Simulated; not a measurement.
# One crystal, many levels of theory: YAs (honeycomb monolayer), part 2 of 2

What gap does each level of theory give for YAs (honeycomb monolayer), and in what time?

Density functionals, hybrids and G0W0, plane waves, PAW. Known limits of the many-body steps: finite bands, screening cutoff and k mesh; no spin-orbit coupling in G0W0; screening cutoff under 40 eV in some runs.

So far. Step 5 (PBE0 on the 3×3×1 mesh): Over mesh and listed points the gap is 3.196 eV, from k = (0.500, 0.000, 0.000) to k = Γ. The least direct gap found is 3.398 eV, at k = Γ. On the 3×3×1 mesh alone the same run gives 3.398 eV, so that mesh misses an edge of PBE0: 3.398 − 3.196 = +0.202 eV. PBE0 against HSE06: 3.196 − 2.512 = +0.684 eV, with the same mesh, files and cutoff, and both edges at the same k points.

In doubt: masses and optical values from hybrid runs of this build are listed as unsure (step 7), which bears on the screening that GW takes from such a start.

## 7. G0W0@HSE06, 6×6×1 mesh, 274 empty bands, screening to 42 eV

This step: G0W0 on HSE06, plane waves, PAW.

File input.yaml:

```yaml
crystal:
  lattice:
    - [4.6985374882, 0.0, 0.0]
    - [-2.3492687441, 4.0690528254, 0.0]
    - [0.0, 0.0, 23.2]
  atoms:
    - { symbol: "Y", position: [0.3333333333, 0.6666666667, 0.4999703186] }
    - { symbol: As, position: [0.6666666667, 0.3333333333, 0.5000296814] }
  periodic: [true, true, false]
kpoints:
  mp_grid: { grid: [6, 6, 1] }
hamiltonian:
  xc: hse06
scf:
  occupations: { method: fixed }
gw:
  n_empty_bands: 274
  ecut_chi: 42.0
  qp_bands: [v2, c2]
  qp_kpoints: band_edges
  screening: { model: contour_deformation }
```

Run with:

```sh
$ dft run input.yaml --threads 8 --pin off --max-ram 13824MiB --backend cpu --events-out ev --progress --plain --runs-dir out
```

Numbers of over 12 decimals in the logs are rounded to 6 here.

The program printed:

```text
[...]
Crystal: 2 atoms, lattice volume = 443.551 Å³
Basis set: ecut = 420 eV, 8675 PW (Γ)
Bands: 17, of which v1, the nominal top of the filled ones, is band 13 counted from 1 (12 counted from 0)
Symmetry: 6 space group operations
[...]
k-points: 7 of 36 (time reversal used)
[...]
SCF iter   1: F=—  HF=-8705.567696 eV  |F-HF|=—  |Δ(HF+E_count)|=         —  Δρ=1.09e-3  dr2=7.57e-3  ethr=1.77e-3  ⟨swp⟩=11.4  Hψ=559  notcnv=1
[...]
1    14     -2.2893    -3.6446    -2.9213    -7.1049  0.7958    -1.7429    -1.7503  root
     1    15     -1.0870    -7.3937    -4.0219   -12.3116  0.7418    -0.1623    -0.1910  root
[...]
6    12     -5.4661   -14.6657     1.4725   -12.6628  0.7722    -6.0029    -5.9965  root
     6    13     -5.2556   -13.1773     0.9886   -11.6145  0.7637    -5.8376    -5.8298  root
     6    14     -2.2243    -8.3855    -2.9906   -12.3944  0.7790    -1.1836    -1.2061  root
     6    15     -2.0700    -6.1584    -3.2294   -10.2054  0.7759    -1.2358    -1.2525  root
[key lines of the parts left out:]
Free energy (F): -8709.405310 eV
Fermi energy:    -5.038080 eV
```

The job ended after 4.1 min (8 threads of Arm Neoverse V1, shared host; peak memory 2.9 GiB; 30 min of CPU time).

This step gave:

| Property | Result |
| --- | --- |
| bands summed | 287 |
| plane waves in the screening matrix | 295 |
| G0W0 gap over the corrected points | 3.334 eV |
| k of the valence top | 0, -0.5, 0 |
| k of the conduction bottom | 0, 0, 0 |
| starting gap on the mesh | 2.513 eV |
| Z at the valence top | 0.7724 |
| Z at the conduction bottom | 0.8048 |
| least direct G0W0 gap over the corrected points | 3.876 eV |

Over all 7 irreducible mesh points the G0W0 gap is 3.334 eV, from k = (0.000, -0.500, 0.000) to k = Γ. The HSE06 gap of this run on the mesh is 2.513 eV. The two states that bound the G0W0 gap lie that far apart at the start, so the correction of the gap is 3.334 − 2.513 = +0.821 eV. G0W0@HSE06 against G0W0@PBE with 287 bands (a further run, in the table below): 3.334 − 2.866 = +0.468 eV, with the same mesh, files and cutoffs, and both edges at the same k points.

## 8. The ladder

Each gap is the least one over the points named; times are wall times on shared hosts, not benchmarks. A G0W0 time includes the run's own self-consistent start. Runs with listed points see these and the mesh alone, so an edge that moves elsewhere is missed. Rows marked * are further runs, not shown as steps, whose inputs differ from the G0W0 step on the same start in the columns given; solver thresholds can differ too. Symmetry makes (0.500, 0.000, 0.000) and (0.000, -0.500, 0.000) one point.

```
     level   mesh       files, cutoff  bands summed, screening                         points  gap (eV)             valence top  conduction bottom  least direct gap (eV)     time
       PBE  6×6×1  soft_2 PAW, 420 eV                        -                  mesh and path     1.668   (0.500, 0.000, 0.000)                  Γ                  1.905    2.3 s
   PBE+SOC  6×6×1  soft_2 PAW, 420 eV                        -                  mesh and path     1.663   (0.500, 0.000, 0.000)                  Γ                  1.901     14 s
     HSE06  3×3×1  soft_2 PAW, 420 eV                        -         mesh and listed points     2.512   (0.500, 0.000, 0.000)                  Γ                  2.678     15 s
      PBE0  3×3×1  soft_2 PAW, 420 eV                        -         mesh and listed points     3.196   (0.500, 0.000, 0.000)                  Γ                  3.398     15 s
 G0W0@PBE*  6×6×1  soft_2 PAW, 420 eV               109, 21 eV  all 7 irreducible mesh points     2.658  (0.000, -0.500, 0.000)                  Γ                  3.371     14 s
 G0W0@PBE*  6×6×1  soft_2 PAW, 420 eV               287, 42 eV  all 7 irreducible mesh points     2.866  (0.000, -0.500, 0.000)                  Γ                  3.450     60 s
  G0W0@PBE  6×6×1  soft_2 PAW, 420 eV               602, 70 eV  all 7 irreducible mesh points     3.045  (0.000, -0.500, 0.000)                  Γ                  3.531  4.4 min
 G0W0@PBE*  6×6×1  soft_2 PAW, 420 eV             1096, 105 eV  all 7 irreducible mesh points     3.159  (0.000, -0.500, 0.000)                  Γ                  3.578   22 min
 G0W0@PBE*  3×3×1  soft_2 PAW, 420 eV               287, 42 eV  all 3 irreducible mesh points     3.237   (0.000, 0.333, 0.000)                  Γ                  3.466     21 s
G0W0@HSE06  6×6×1  soft_2 PAW, 420 eV               287, 42 eV  all 7 irreducible mesh points     3.334  (0.000, -0.500, 0.000)                  Γ                  3.876  4.1 min
```

## 9. Results

| Property | Result |
| --- | --- |
| PBE, over mesh and path | 1.668 eV |
| PBE+SOC, over mesh and path | 1.663 eV |
| HSE06, over mesh and listed points | 2.512 eV |
| PBE0, over mesh and listed points | 3.196 eV |
| G0W0@PBE (602 bands, 6×6×1), over all 7 irreducible mesh points | 3.045 eV |
| G0W0@HSE06, over all 7 irreducible mesh points | 3.334 eV |
| known limits | finite bands, screening cutoff and k mesh; no spin-orbit coupling in G0W0; screening cutoff under 40 eV in some runs |

What this shows: The rows run from 1.663 eV (PBE+SOC) to 3.334 eV (G0W0@HSE06). They differ in mesh, bands and screening cutoff of G0W0 and the points over which the gap was sought as well as in level, so only pairs that share these are like for like. PBE+SOC against PBE: 1.663 − 1.668 = −0.005 eV, with the same mesh, set of files (read in its fully relativistic form for the spin-orbit run) and cutoff, and both edges at the same k points. PBE0 against HSE06: 3.196 − 2.512 = +0.684 eV, with the same mesh, files and cutoff, and both edges at the same k points. G0W0@HSE06 against G0W0@PBE with 287 bands: 3.334 − 2.866 = +0.468 eV, with the same mesh, files and cutoffs, and both edges at the same k points. G0W0@PBE (602 bands, 6×6×1) moves the gap of its own start on the mesh by 3.045 − 1.668 = +1.377 eV, between the same two levels. Both edges that PBE shows over mesh and path lie at k points where levels were corrected. Levels at other points were not corrected, so a lower G0W0 gap elsewhere in the zone is not ruled out. G0W0@HSE06 moves the gap of its own start on the mesh by 3.334 − 2.513 = +0.821 eV, between the same two levels. Both edges that HSE06 shows over mesh and listed points lie at k points where levels were corrected. Levels at other points were not corrected, so a lower G0W0 gap elsewhere in the zone is not ruled out. What spin-orbit coupling does to the G0W0 levels was not computed, so no sum with the G0W0 gap is formed. For G0W0@PBE: from 109 bands and 21 eV to 1096 bands and 105 eV the gap moves by 3.159 − 2.658 = +0.501 eV (rung by rung 2.658, 2.866, 3.045, 3.159 eV); bands and screening cutoff rise together, so their parts are not told apart. A line in one over the bands through the two highest rungs gives 3.159 + (3.159 − 3.045) × 602 / (1096 − 602) = 3.298 eV, and through the pair below 3.045 + (3.045 − 2.866) × 287 / (602 − 287) = 3.208 eV. The two differ by 0.090 eV, not under the 0.030 eV asked, so the law does not hold well over these rungs and the limit is not known. The other G0W0 rows are shown at one basis each (287 bands), so their distance from the limit is not known here. With the 3×3×1 mesh in place of the 6×6×1 mesh and all else as in the G0W0@PBE row with 287 bands, the gap differs by 3.237 − 2.866 = +0.371 eV, and that of the start by 1.913 − 1.668 = +0.245 eV; an edge lies at another k point, so this need not be the shift of one pair of states. The G0W0 runs are scalar-relativistic. G0W0 is shown with one set of atomic data (soft_2 PAW), so the error from the files is not known here. A screening cutoff under 40 eV is crude: G0W0@PBE with 109 bands at 21 eV.

[Paths, hosts, dates, memory and timing lines, banners, echoed tables and standing remarks are left out of the program output.]

[Logs are printed without paths, hosts, clocks, repeated set-up lines and the standing remarks that a program may print on its own settings, such as how far it seeks lower states.]

[Runs of the session that timed out or met a known fault of the program may be left out.]

[Cells called generated may have been cut or substituted from an entry of the Crystallography Open Database or the Materials Project.]

[Hosts, paths, dates, database ids (printed as entryN), source tags and the programs' standing remarks are cut or masked in the printed files.]
